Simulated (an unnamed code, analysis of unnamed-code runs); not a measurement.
# A hop of Br in CsLiBr2 (P4/nmm), charge 0

How high is the barrier when Br changes place in CsLiBr2 (P4/nmm)? The case: V_Br hop (4.2 Å), charge 0, in a cell of 64 host atoms with 1 Br taken out.

Method: plane-wave PAW DFT, PBEsol; nudged elastic band between two relaxed defect structures, in the unnamed code.

## Step 1: Starting point

The cell holds 63 atoms: 16 Cs, 16 Li and 31 Br. Cell: a = 14.446 Å, b = 14.446 Å, c = 9.811 Å, α = 90.0°, β = 90.0°, γ = 90.0°. It derives from CsLiBr2 (space group P4/nmm). Nearest the centre at fractional (0.312, 0.438, 0.833): Li8 at 1.52 Å, Br31 at 2.08 Å, Cs19 at 3.14 Å, Cs3 at 3.14 Å, Br13 at 3.29 Å, Br60 at 3.29 Å, Li5 at 3.77 Å, Li21 at 3.77 Å.

The cell's shortest repeat is 9.8 Å.

## Step 2: Relaxation of the start point, charge 0

A barrier is counted from a minimum, so both ends are relaxed first. Small random displacements break the symmetry of the ideal sites, so that the defect can distort if it gains by it. The cell holds an odd number of electrons, so the run is spin-polarised with the moment held at 1 μB.

Contents of q0_M1.start/input.yaml:

```yaml
crystal:
  lattice:
    - [10.21487051, 10.21487051, 0.0]
    - [-10.21487051, 10.21487051, 0.0]
    - [0.0, 0.0, 9.8110832]
  atoms:
    - { symbol: Cs, position: [0.125, 0.125, 0.2995137] }
    - { symbol: Cs, position: [0.375, 0.375, 0.2995137] }
    - { symbol: Cs, position: [0.125, 0.375, 0.7004863] }
    - { symbol: Cs, position: [0.375, 0.125, 0.7004863] }
    - { symbol: Li, position: [0.125, 0.375, 0.08388538] }
    - { symbol: Li, position: [0.375, 0.125, 0.08388538] }
    - { symbol: Li, position: [0.125, 0.125, 0.91611462] }
    - { symbol: Li, position: [0.375, 0.375, 0.91611462] }
    - { symbol: Br, position: [0.125, 0.125, 0.66383435] }
    - { symbol: Br, position: [0.125, 0.375, 0.33616565] }
    - { symbol: Br, position: [0.375, 0.125, 0.33616565] }
    - { symbol: Br, position: [0.0, 0.0, 0.0] }
    - { symbol: Br, position: [0.25, 0.25, 0.0] }
    - { symbol: Br, position: [0.0, 0.25, 0.0] }
    - { symbol: Br, position: [0.25, 0.0, 0.0] }
    - { symbol: Cs, position: [0.125, 0.625, 0.2995137] }
    - { symbol: Cs, position: [0.375, 0.875, 0.2995137] }
    - { symbol: Cs, position: [0.125, 0.875, 0.7004863] }
    - { symbol: Cs, position: [0.375, 0.625, 0.7004863] }
    - { symbol: Li, position: [0.125, 0.875, 0.08388538] }
    - { symbol: Li, position: [0.375, 0.625, 0.08388538] }
    - { symbol: Li, position: [0.125, 0.625, 0.91611462] }
    - { symbol: Li, position: [0.375, 0.875, 0.91611462] }
    - { symbol: Br, position: [0.125, 0.625, 0.66383435] }
    - { symbol: Br, position: [0.375, 0.875, 0.66383435] }
    - { symbol: Br, position: [0.125, 0.875, 0.33616565] }
    - { symbol: Br, position: [0.375, 0.625, 0.33616565] }
    - { symbol: Br, position: [0.0, 0.5, 0.0] }
    - { symbol: Br, position: [0.25, 0.75, 0.0] }
    - { symbol: Br, position: [0.0, 0.75, 0.0] }
    - { symbol: Br, position: [0.25, 0.5, 0.0] }
    - { symbol: Cs, position: [0.625, 0.125, 0.2995137] }
    - { symbol: Cs, position: [0.875, 0.375, 0.2995137] }
    - { symbol: Cs, position: [0.625, 0.375, 0.7004863] }
    - { symbol: Cs, position: [0.875, 0.125, 0.7004863] }
    - { symbol: Li, position: [0.625, 0.375, 0.08388538] }
    - { symbol: Li, position: [0.875, 0.125, 0.08388538] }
    - { symbol: Li, position: [0.625, 0.125, 0.91611462] }
    - { symbol: Li, position: [0.875, 0.375, 0.91611462] }
    - { symbol: Br, position: [0.625, 0.125, 0.66383435] }
    - { symbol: Br, position: [0.875, 0.375, 0.66383435] }
    - { symbol: Br, position: [0.625, 0.375, 0.33616565] }
    - { symbol: Br, position: [0.875, 0.125, 0.33616565] }
    - { symbol: Br, position: [0.5, 0.0, 0.0] }
    - { symbol: Br, position: [0.75, 0.25, 0.0] }
    - { symbol: Br, position: [0.5, 0.25, 0.0] }
    - { symbol: Br, position: [0.75, 0.0, 0.0] }
    - { symbol: Cs, position: [0.625, 0.625, 0.2995137] }
    - { symbol: Cs, position: [0.875, 0.875, 0.2995137] }
    - { symbol: Cs, position: [0.625, 0.875, 0.7004863] }
    - { symbol: Cs, position: [0.875, 0.625, 0.7004863] }
    - { symbol: Li, position: [0.625, 0.875, 0.08388538] }
    - { symbol: Li, position: [0.875, 0.625, 0.08388538] }
    - { symbol: Li, position: [0.625, 0.625, 0.91611462] }
    - { symbol: Li, position: [0.875, 0.875, 0.91611462] }
    - { symbol: Br, position: [0.625, 0.625, 0.66383435] }
    - { symbol: Br, position: [0.875, 0.875, 0.66383435] }
    - { symbol: Br, position: [0.625, 0.875, 0.33616565] }
    - { symbol: Br, position: [0.875, 0.625, 0.33616565] }
    - { symbol: Br, position: [0.5, 0.5, 0.0] }
    - { symbol: Br, position: [0.75, 0.75, 0.0] }
    - { symbol: Br, position: [0.5, 0.75, 0.0] }
    - { symbol: Br, position: [0.75, 0.5, 0.0] }
basis:
  ecutwfc: 420
  xc_grid: 2
hamiltonian:
  xc: pbesol
kpoints:
  mp_grid: { grid: [1, 1, 1], shift: [0.25, 0.25, 0.25] }
magnetization:
  spin_polarized: true
  initial_magnetization: 1
  spin_locking: { lock_magnetization: hard }
scf:
  occupations: { method: fixed }
  max_iter: 100
output:
  forces: true
relax:
  f_tol: 0.02
  max_steps: 70
  random_displacement: { amplitude: 0.03, seed: 7280 }
```

Started as:

```sh
dft run input.yaml --threads 32 --pin off --max-ram 84787MiB --backend cuda --events-out ev --progress --plain --runs-dir out --max-vram 78GiB
```

Log:

```text
[...]
Engine: dft, aarch64-unknown-linux-gnu
[...]
Pseudopotential: Cs, paw, valence charge 9, recommended cutoff 420 eV (normal), Cs.paw
Pseudopotential: Li, paw, valence charge 3, recommended cutoff 420 eV (normal), Li.paw
Pseudopotential: Br, paw, valence charge 7, recommended cutoff 420 eV (normal), Br.paw
Functional definition: PBEsol
[...]
Crystal: 63 atoms, lattice volume = 2047.447 Å³
Basis set: ecut = 420 eV, 39949 PW (Γ), exchange–correlation on 200×200×144 points (8 copies of the dense FFT grid, shifted against one another)
Bands: 268, of which v1, the nominal top of the filled ones, is band 205 counted from 1 (204 counted from 0)
[...]
SCF iter   8: F=-177554.952206 eV  HF=-177554.952206 eV  |F-HF|=5.67e-7  |Δ(HF+E_count)|=   4.05e-5  Δρ=2.90e-6 (↑2.55e-6 ↓2.90e-6)  dr2=1.50e-6  dr2_m=1.54e-8  M=1.000 μB ∫|m|=1.014 μB  ethr=2.44e-9  [...]
SCF 1 converged in 8 iterations: F = -177554.952206 eV  dr2 = 1.50e-6
[...]
relax step   1: F+E_penalty+E_count = -177554.95220647 eV  Δ(F+E_penalty+E_count) = +0.000e0 eV  max|allowed force component| = 1.405e-1 eV/Å  Δτ_max = 0.0000 Å  (8 SCF iters, dr2 threshold 1.00e-5 eV [...]
[...]
SCF iter   1: F=—  HF=-177554.999448 eV  |F-HF|=—  |Δ(HF+E_count)|=         —  Δρ=6.09e-4 (↑5.71e-4 ↓6.09e-4)  dr2=4.64e-2  dr2_m=9.29e-5  M=1.000 μB ∫|m|=1.016 μB  β_m=0.30  ethr=9.40e-6  ⟨swp⟩=4.5   [...]
[...]
SCF 4 converged in 2 iterations: F = -177555.010219 eV  dr2 = 3.89e-8
relax step   4: F+E_penalty+E_count = -177555.01021948 eV  Δ(F+E_penalty+E_count) = -1.059e-8 eV  max|allowed force component| = 6.980e-3 eV/Å  Δτ_max = 0.0000 Å  (2 SCF iters, accepted)
SCF converged after 2 iterations
[...]
```

Run time: 4 s. Hardware: 1 × NVIDIA GB200 with 32 threads of Arm Neoverse V2, shared host; peak memory 1.6 GiB; 13 s of CPU time.

Step by step:

| step | energy less that of the first step (eV) | largest force component (eV/Å) |
| --- | --- | --- |
| 1 | 0.0000 | 0.1405 |
| 2 | -0.0359 | 0.1303 |
| 3 | -0.0580 | 0.0070 |
| 4 | -0.0580 | 0.0070 |

The atoms that moved most (Å, from the sites as typed, ahead of the random displacement, the mean shift of all atoms taken out):

| atom | dx | dy | dz | length |
| --- | --- | --- | --- | --- |
| Li8 | -0.004 | 0.000 | -0.060 | 0.061 |
| Cs3 | -0.012 | -0.011 | -0.002 | 0.017 |
| Br46 | -0.008 | -0.002 | -0.014 | 0.016 |
| Br13 | -0.005 | 0.005 | -0.014 | 0.015 |
| Cs19 | -0.009 | 0.010 | 0.005 | 0.014 |
| Br42 | -0.006 | -0.008 | 0.008 | 0.013 |
| Br63 | -0.002 | -0.008 | 0.010 | 0.013 |
| Li36 | -0.005 | -0.009 | 0.006 | 0.012 |

Neighbours of Br31 at the end:

| atom | distance (Å) |
| --- | --- |
| Li22 | 2.678 |
| Li5 | 2.682 |
| Li21 | 2.688 |
| Li8 | 2.697 |
| Br13 | 3.604 |
| Br60 | 3.604 |
| Br29 | 3.614 |
| Br28 | 3.616 |

Read from the output:

```
free energy                                                                                       : -177555.0102 eV
total moment                                                                                      : 1 μB
integral of the absolute spin density                                                             : 1.013 μB
spin contamination                                                                                : 5.88e-4
r.m.s. move of the farther half of the atoms                                                      : 0.005996 Å
largest move from the ideal geometry of this structure, a common shift of the far atoms taken out : 0.06233 Å
```

The relaxation gained 0.058 eV and ended with a largest force component of 0.0070 eV/Å.

## Step 3: Relaxation of the end point, charge 0

The end point is relaxed in the same cell and settings, so that the two energies compare. Atoms more than 3.2 Å from the middle of the hop start where the first relaxation left them, the nearer ones on or close to their ideal places, with small random displacements.

Contents of q0_M1.end/input.yaml:

```yaml
crystal:
  lattice:
    - [10.21487051, 10.21487051, 0.0]
    - [-10.21487051, 10.21487051, 0.0]
    - [0.0, 0.0, 9.8110832]
  atoms:
    - { symbol: Cs, position: [0.12479336, 0.12499112, 0.29942033] }
    - { symbol: Cs, position: [0.37461752, 0.37529663, 0.29882409] }
    - { symbol: Cs, position: [0.125, 0.375, 0.7004863] }
[... 1 atom line left out ...]
    - { symbol: Li, position: [0.12485517, 0.37515089, 0.08357424] }
[... 2 atom lines left out ...]
    - { symbol: Li, position: [0.375, 0.375, 0.91611462] }
[... 4 atom lines left out ...]
    - { symbol: Br, position: [0.24986823, 0.25051308, -0.00157518] }
[... 5 atom lines left out ...]
    - { symbol: Cs, position: [0.375, 0.625, 0.7004863] }
[... 1 atom line left out ...]
    - { symbol: Li, position: [0.37497859, 0.62504799, 0.0841415] }
    - { symbol: Li, position: [0.12506481, 0.62481811, 0.91608159] }
[... 1 atom line left out ...]
    - { symbol: Br, position: [0.12492066, 0.62494276, 0.66379345] }
[... 6 atom lines left out ...]
    - { symbol: Br, position: [0.375, 0.375, -0.334079] }
[... 14 atom lines left out ...]
    - { symbol: Br, position: [0.49936211, 0.25033879, -0.00160123] }
[... 13 atom lines left out ...]
    - { symbol: Br, position: [0.49935565, 0.49991235, -0.00066413] }
[... 2 atom lines left out ...]
    - { symbol: Br, position: [0.74942909, 0.49974876, 0.00084679] }
basis:
  ecutwfc: 420
  xc_grid: 2
hamiltonian:
  xc: pbesol
kpoints:
  mp_grid: { grid: [1, 1, 1], shift: [0.25, 0.25, 0.25] }
magnetization:
  spin_polarized: true
  initial_magnetization: 1
  spin_locking: { lock_magnetization: hard }
scf:
  occupations: { method: fixed }
  max_iter: 100
output:
  forces: true
relax:
  f_tol: 0.02
  max_steps: 70
  random_displacement: { amplitude: 0.01, seed: 7280 }
```

Log:

```text
[...]
Crystal: 63 atoms, lattice volume = 2047.447 Å³
Basis set: ecut = 420 eV, 39949 PW (Γ), exchange–correlation on 200×200×144 points (8 copies of the dense FFT grid, shifted against one another)
Bands: 268, of which v1, the nominal top of the filled ones, is band 205 counted from 1 (204 counted from 0)
[...]
SCF iter   8: F=-177555.030765 eV  HF=-177555.030763 eV  |F-HF|=1.48e-6  |Δ(HF+E_count)|=   4.71e-5  Δρ=2.75e-6 (↑2.57e-6 ↓2.75e-6)  dr2=1.19e-6  dr2_m=5.02e-9  M=1.000 μB ∫|m|=1.022 μB  ethr=2.44e-9  [...]
SCF 1 converged in 8 iterations: F = -177555.030765 eV  dr2 = 1.19e-6
[...]
relax step   1: F+E_penalty+E_count = -177555.03076469 eV  Δ(F+E_penalty+E_count) = +0.000e0 eV  max|allowed force component| = 1.600e-1 eV/Å  Δτ_max = 0.0000 Å  (8 SCF iters, dr2 threshold 1.00e-5 eV [...]
[...]
SCF 4 converged in 6 iterations: F = -177555.066833 eV  dr2 = 1.32e-8
[...]
relax step   4: F+E_penalty+E_count = -177555.06683342 eV  Δ(F+E_penalty+E_count) = -1.890e-3 eV  max|allowed force component| = 1.034e-2 eV/Å  Δτ_max = 0.0336 Å  (6 SCF iters, accepted)
SCF converged after 6 iterations
[...]
```

Wall time 5.3 s (1 × NVIDIA GB200 with 32 threads); peak memory 1.6 GiB; 14 s of CPU time.

Step by step:

| step | energy less that of the first step (eV) | largest force component (eV/Å) |
| --- | --- | --- |
| 1 | 0.0000 | 0.1600 |
| 2 | -0.0297 | 0.0580 |
| 3 | -0.0342 | 0.0193 |
| 4 | -0.0361 | 0.0103 |

The atoms that moved most (Å, from the sites as typed, ahead of the random displacement):

| atom | dx | dy | dz | length |
| --- | --- | --- | --- | --- |
| Br29 | 0.056 | -0.057 | 0.003 | 0.080 |
| Br60 | -0.056 | -0.055 | 0.008 | 0.079 |
| Br28 | 0.054 | 0.055 | -0.002 | 0.077 |
| Br13 | -0.055 | 0.051 | 0.012 | 0.075 |
| Cs3 | -0.004 | -0.015 | -0.034 | 0.038 |
| Cs2 | 0.012 | 0.002 | 0.031 | 0.034 |
| Li22 | 0.030 | 0.001 | 0.002 | 0.030 |
| Cs16 | -0.010 | 0.001 | 0.028 | 0.030 |

Neighbours of Br31 at the end:

| atom | distance (Å) |
| --- | --- |
| Li8 | 2.469 |
| Cs2 | 3.551 |
| Cs19 | 3.627 |
| Cs4 | 3.628 |
| Cs34 | 3.628 |
| Cs3 | 3.630 |
| Br13 | 4.133 |
| Br60 | 4.135 |
| Br46 | 4.167 |

Read from the output:

```
free energy                                                                                       : -177555.0668 eV
total moment                                                                                      : 1 μB
integral of the absolute spin density                                                             : 1.023 μB
spin contamination                                                                                : 0.001240
r.m.s. move of the farther half of the atoms                                                      : 0.006697 Å
largest move from the ideal geometry of this structure, a common shift of the far atoms taken out : 0.08928 Å
```

The relaxation gained 0.036 eV and ended with a largest force component of 0.010 eV/Å. The end lies 0.057 eV below the start.

(Continued in part 2 of 3.)

[Logs are printed without paths, hosts, clocks, repeated set-up lines and the standing remarks that a program may print on its own settings, such as how far it seeks lower states.]

[Hosts, paths, dates, database ids (printed as entryN), source tags and the programs' standing remarks are cut or masked in the printed files.]
